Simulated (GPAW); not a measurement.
Computed results, one entry a study.

**How the form of the self-energy moves the gap of SnTe (puckered monolayer (GeS type))**

The cell holds 4 atoms: 2 Sn and 2 Te. Its edges and angles: a = 4.419 Å, b = 4.416 Å, c = 13.800 Å, α = 90.0°, β = 90.0°, γ = 90.0°. Vacuum lies along c.

```xyz
4
Lattice="4.4192 0.0000 0.0000 0.0000 4.4164 0.0000 0.0000 0.0000 13.8000" Properties=species:S:1:pos:R:3
Sn    0.2363    0.0000    8.2075
Te    2.4150    2.2082    8.4660
Sn    2.4459    2.2082    5.5925
Te    0.2054    0.0000    5.3340
```

| Quantity | Value |
| --- | --- |
| method | DFT, LDA, plane waves, PAW (and 3 further levels or steps) |
| program | GPAW 26.7.0 |
| settings of one run | cutoff 450 eV, GPAW PAW setups 1.2.1 data release, 6×6×1 k-mesh, nbands 447 |
| cost | 4 runs, 20 min in all on 16 MPI ranks of AMD EPYC 7R43, shared host (the runs of this entry) |
| notes | The structure was relaxed with LDA. Limits: no spin-orbit coupling. Bands and cutoff are finite, so the gap is not at the basis limit. The miss can reach some tenths of an eV and take either sign; the mesh is an error of its own. |
| one-shot HSE06 | 1.392 eV |
| G0W0, extrapolated in the cutoff | 1.420 eV |
| one-shot Hartree-Fock | 4.298 eV |
| known limits | not at the basis limit; no spin-orbit coupling |

G0W0, extrapolated in the cutoff: +0.027 eV against one-shot HSE06, at other bands or cutoff, so not like for like. One-shot Hartree-Fock: +2.906 eV against one-shot HSE06.

[Paths, hosts, dates, memory and timing lines, banners, echoed tables and standing remarks are left out of the program output.]

[Logs are printed without paths, hosts, clocks, repeated set-up lines and the standing remarks that a program may print on its own settings, such as how far it seeks lower states.]

[Runs of the session that timed out or met a known fault of the program may be left out.]

[Hosts, paths, dates, database ids (printed as entryN), source tags and the programs' standing remarks are cut or masked in the printed files.]
